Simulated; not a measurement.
# GaN (F-43m): V_Ga, q = −1, part 2 of 2

Wanted: the geometry of V_Ga at charge −1 in GaN (F-43m), and the states that it brings. We take a cell of 36 host atoms with 1 Ga taken out.

Plane-wave PAW DFT, r2SCAN; relaxation and single points of a defect supercell at fixed charge in a uniform background.

So far: Starting point; Relaxation, r2SCAN.

## 3. Single point on the relaxed structure

Level of this step: plane-wave PAW DFT, r2SCAN; single point of a charged defect supercell on the structure relaxed with r2SCAN; PAW set soft_1.

Defect states can disperse in a cell of this size, so the energy is taken again at a 2×2×2 shifted mesh, on the relaxed structure. This run also reports how far each state near the gap is spread.

The sampling is now a 2×2×2 shifted mesh.

Contents of qm1.point/input.yaml:

```yaml
crystal:
  checkpoint: "../qm1.relax_smeared.run"
  host: checkpoint
total_charge: -1
basis:
  ecutwfc: 500
  xc_grid: 2
hamiltonian:
  xc: r2scan
  pseudopotentials: { kind: paw, paw: { folder: soft_1 } }
kpoints:
  mp_grid: { grid: [2, 2, 2], shift: [0.5, 0.5, 0.5] }
scf:
  occupations: { method: fermi_dirac, width: 0.01 }
  max_iter: 60
output:
  forces: true
  eigenvalues: true
  charged_corrections:
    epsilon: 6.0
    static_epsilon: 10.56
    defect_position: [0.5, 0.333333, 0.666667]
  eigenstates: { localisation: true }
  populations: true
  band_densities: [{ bands: [v1, v1] }, { bands: [c1, c1] }]
  write_density: true
  write_potential: true
  volumetric_format: npy
checkpoint:
  read: "../qm1.relax_smeared.run"
  write: "../qm1.point.run"
  compress: false
  write_wavefunctions: false
  write_every: 100000
```

Started as:

```sh
$ dft run input.yaml --threads 8 --pin off --max-ram 15073MiB --backend cpu --events-out ev --progress --plain --runs-dir out
```

Numbers of over 12 decimals in the logs are rounded to 6 here.

The log of the run:

```text
[...]
crystal.checkpoint: the structure is that of <dir>, a `relax` run, at its step 19: its result, under r2scan at a charge of -1 e; 35 atoms read, 0 with a starting moment; crystal.structure_sha256 for this input is
[...]
Crystal: 35 atoms, lattice volume = 409.569 Å³
Basis set: ecut = 500 eV, 10411 PW (Γ), exchange–correlation on 96×144×144 points (8 copies of the dense FFT grid, shifted against one another)
Bands: 191, of which v1, the nominal top of the filled ones, is band 156 counted from 1 (155 counted from 0)
Symmetry: 1 space group operations
[...]
k-points: 4 of 8 (time reversal used)
[...]
Stability of the state it starts from, as read at its close in the unpolarized treatment: not read negative (Ritz values of 1 − χ₀K, real part plus size of imaginary part, from 1.0 to 1.3, by its mixing steps under no symmetry)
[...]
SCF iter  14: F=-71367.444453 eV  HF=-71367.444453 eV  |F-HF|=7.41e-8  |Δ(HF+E_count)|=   1.46e-8  Δρ=3.60e-6  dr2=8.65e-8  dr2_τ=4.80e-9  ethr=3.21e-11  ⟨swp⟩=5.8  Hψ=4294  notcnv=0
SCF 1 converged in 14 iterations: F = -71367.444453 eV  dr2 = 8.65e-8
[...]
SCF converged after 14 iterations
Free energy (F): -71367.444453 eV
[...]
Internal energy: -71367.438916 eV  (E = F + TS)
E sigma→0 (E₀):  -71367.441684 eV
Entropy (-TS):   -0.005537 eV (-0.158 meV/atom)
Fermi energy:    9.198894 eV
[...]
--- Forces (eV/Å), atoms counted from 1 ---
  atom   1  Ga     0.06388673     0.03433899     0.01877994
  atom   2  N      0.00290987    -0.06437173    -0.01248730
  [... 4 atoms left out ...]
  atom   7  Ga    -0.00653093     0.07482826    -0.05850283
  [... 1 atom left out ...]
  atom   9  Ga     0.08052029    -0.00565652    -0.07896348
  [... 2 atoms left out ...]
  atom  12  N     -0.10173155    -0.04759201    -0.17204629
  [... 6 atoms left out ...]
  atom  19  Ga    -0.05196011     0.09316785    -0.06014044
  [... 3 atoms left out ...]
  atom  23  Ga     0.03853833    -0.03843545     0.01049765
  atom  24  N      0.29869639    -0.08022381     0.09528815
  [... 2 atoms left out ...]
  atom  27  Ga     0.08394703     0.06849166    -0.02173616
  atom  28  N     -0.13349321     0.02849495     0.03800729
  atom  29  N     -0.06683023     0.39727068     0.03737010
  [... 2 atoms left out ...]
  atom  32  Ga    -0.09576944    -0.04490439     0.05218327
  [... 3 atoms left out ...]
  max |Σ_I F_I| component: 3.42e-3 eV/Å
--- Charged-cell corrections in eV (Makov–Payne, q = -1.000 e, ε = 6.000 of the electrons, 10.560 with the ions) ---
[...]
E_corr1          = +0.453130  (monopole, q²α_M/2εL)
  F Makov-Payne    = n/a  (the rows are of the electrons' constant alone; dft place-levels tells what screens the charge)
[...]
--- Band table (eV) ---
[...]
[... further k-points left out ...]
--- Löwdin populations: 35 sites ---
  site symbol       q [e]
     0     Ga     12.1785
     1      N      5.8183
  [... 4 atoms left out ...]
     6     Ga     12.1801
  [... 1 atom left out ...]
     8     Ga     12.1818
  [... 2 atoms left out ...]
    11      N      5.7155
  [... 6 atoms left out ...]
    18     Ga     12.1832
  [... 3 atoms left out ...]
    22     Ga     12.1781
    23      N      5.7535
  [... 2 atoms left out ...]
    26     Ga     12.1824
    27      N      5.7522
    28      N      5.7007
  [... 2 atoms left out ...]
    31     Ga     12.1857
  [... 3 atoms left out ...]
  spilling = 0.001890 (of n_electrons = 312.000000)
--- Band densities, each state counted as filled ---
  window                                       electrons  max residual (eV)  cut levels
  bands: [v1, v1]                               2.000000            9.3e-10           0
  bands: [c1, c1]                               2.000000             1.3e-5           0
```

The job ended after 51 s (8 threads of Arm Neoverse N1, shared host; peak memory 2.3 GiB; 5.6 min of CPU time).

Under r2SCAN at a 2×2×2 shifted mesh the largest force component on this structure is 0.40 eV/Å, so it isn't at rest in these settings.

From eigenstates.tsv, first k-point; energies on the run's zero. The participation number counts the atoms that a state is spread over, of 35; bands count from 0.

| spin | band | energy (eV) | occupation | participation | largest share on | share |
| --- | --- | --- | --- | --- | --- | --- |
| both | 150 | 7.869 | 2.00 | 21.8 | N2 | 0.07 |
| both | 151 | 8.115 | 2.00 | 21.7 | N24 | 0.07 |
| both | 152 | 8.238 | 2.00 | 18.9 | N4 | 0.09 |
| both | 153 | 8.447 | 2.00 | 20.1 | N10 | 0.08 |
| both | 154 | 8.925 | 2.00 | 5.5 | N29 | 0.37 |
| both | 155 | 9.063 | 2.00 | 3.9 | N12 | 0.46 |
| both | 156 | 9.283 | 0.00 | 5.2 | N24 | 0.30 |
| both | 157 | 12.021 | 0.00 | 33.6 | N4 | 0.04 |
| both | 158 | 13.962 | 0.00 | 32.2 | Ga21 | 0.05 |
| both | 159 | 14.148 | 0.00 | 27.1 | Ga21 | 0.06 |
| both | 160 | 14.223 | 0.00 | 30.0 | Ga15 | 0.06 |

Valence electrons by atom (Löwdin), nearest atoms first, with the excess over far atoms of the same element, which can also hold differences between inequivalent host sites (the log counts sites from 0):

| atom | distance from the centre (Å) | electrons | excess |
| --- | --- | --- | --- |
| N28 | 2.07 | 5.752 | -0.064 |
| N29 | 2.11 | 5.701 | -0.116 |
| N12 | 2.12 | 5.715 | -0.101 |
| N24 | 2.15 | 5.753 | -0.063 |
| Ga19 | 3.14 | 12.183 | 0.002 |
| Ga27 | 3.14 | 12.182 | 0.001 |
| Ga32 | 3.15 | 12.186 | 0.004 |
| Ga9 | 3.16 | 12.182 | 0.000 |

Electrostatic potential energy in the bc plane at fractional x = 0.500, through the centre, with atoms of Ga within 0.45 Å of it. With pseudopotentials it is smooth inside the atoms' cores, unlike the true potential.

Values in eV, 13 rows by 16 columns, each cell a mean:
```
35 10  7 10  5 29 22  3 11  5 20 29  2 10  9 11
 5  4 10 13 12  7  4  7 11 11  8  4  5 11 12 10
 8  5 12 15 15 14 11  5  9  5  6  8  0  8  7  5
18  6 12 16 16 16 15 11  7  8 29  9  5  7  2 25
45 10  9 15 16 16 16 15 12  5 36 35  3 11  6 21
 6  3  8 13 15 16 16 15 14 11  6  6  3 10 11  7
10  4  8 10  9 12 12 11 12  8  9  8  4 10  9  9
 7  4  3  4  9 13  5  3  6  5 16  5  3  5  2 12
44  7  9  7 16 48 20  6  9  7 45 32  4 10  4 32
17  5  7 11  6 11 10  4 11  9  8 13  2 10 10  5
 9  5 10 11 11 10  6  8 11 11 11  8  6 11 11 10
 6  3  3  6  3  5  5  1  7  3  5  6  0  6  4  4
32  5  9  5 19 40 10  8  8  8 42 20  5 10  3 32
```
Columns run along b (9.5 Å; values clipped at the 3rd and 97th percentile), rows up along c (9.5 Å). Atoms in or near the plane, at fractional coordinates: Ga at (0.01, 0.00), Ga at (0.00, 0.33), Ga at (0.00, 0.67), Ga at (0.34, 0.00), Ga at (0.34, 0.34), Ga at (0.67, 0.00), Ga at (0.66, 0.34), Ga at (0.66, 0.67).

Valence density in the bc plane at fractional x = 0.500, through the centre, with atoms of Ga within 0.45 Å of it. It is the smooth field of the valence electrons, not physical close to the nuclei.

Ten steps, logarithmic in the rise over the least value, from '0' (0 e/Å³) to '9' (38 e/Å³), each cell a mean:
```
974100026973100026873100026
443100001342100001342100001
121100000111100000111100001
122100000012210000122110000
122210000012221100122221001
122210000001222122112322122
521110000000111246522222246
962100000000001159962111148
873100000000000026873100025
342100000000000001332100001
111100000000000000111100000
122110000011100000112110000
122221000112211000122221000
112321122112221122112322122
522222247632222247522222246
962111148962111159962111148
873100025873100125863100026
342100001332100001332100001
111100000111100000111100000
112110000122210000122110000
122221000122221000122221000
112221112112221122112321112
522221246521221246522221236
962111148962111149962111148
```
Columns run along b (9.5 Å), rows up along c (9.5 Å). Atoms in or near the plane, at fractional coordinates: Ga at (0.01, 0.00), Ga at (0.00, 0.33), Ga at (0.00, 0.67), Ga at (0.34, 0.00), Ga at (0.34, 0.34), Ga at (0.67, 0.00), Ga at (0.66, 0.34), Ga at (0.66, 0.67).

## 4. Results

| Quantity | Value |
| --- | --- |
| charge | −1 |
| total moment | none, the run has no spin polarisation |
| energy over the lowest state of this charge, uncorrected | 0.54 eV |
| energy gained in the first finished relaxation of this state as set up | 1.61 eV, from the randomly displaced start |
| largest displacement from the ideal sites | 0.21 Å |
| atoms nearest to the centre | N 2.07, N 2.11, N 2.12, N 2.15, Ga 3.14, Ga 3.14, Ga 3.15, Ga 3.16, Ga 3.16, Ga 3.16, Ga 3.16, Ga 3.17, Ga 3.17, Ga 3.17 Å |
| states at the filling edge | filled in part |

What this shows: At charge −1 the cell relaxes by 1.61 eV from its start (a figure that depends in part on that start) in its first finished relaxation; after the last one (r2SCAN) atoms stand up to 0.21 Å from the ideal sites. Another run of this charge, with another spin or start, lies 0.54 eV lower under r2SCAN at a 2×2×2 shifted mesh, so this is not the ground state. The energy fell by 1.607 eV from the randomly displaced start; against the sites as typed, N24 ends farthest off, by 0.21 Å, once the mean shift is taken out. Under r2SCAN at a 2×2×2 shifted mesh, some levels at the filling edge are filled in part, under a smearing of 0.01 eV. Fixed occupations did not converge here, and a width of 0.01 eV did. Limits: the images are only 6.4 Å apart; r2SCAN makes the gap too small and tends to spread out bound carriers; force components of up to 0.40 eV/Å remain in a run at the final settings.

[Logs are printed without paths, hosts, clocks, repeated set-up lines and the standing remarks that a program may print on its own settings, such as how far it seeks lower states.]

[Hosts, paths, dates, database ids (printed as entryN), source tags and the programs' standing remarks are cut or masked in the printed files.]

[A defect's name tells the site on which it was built; relaxed atoms can leave that site.]

[For some hosts the program warned that the k-mesh of the response run may be too coarse for force constants and the static dielectric constant; such warnings are not shown here.]
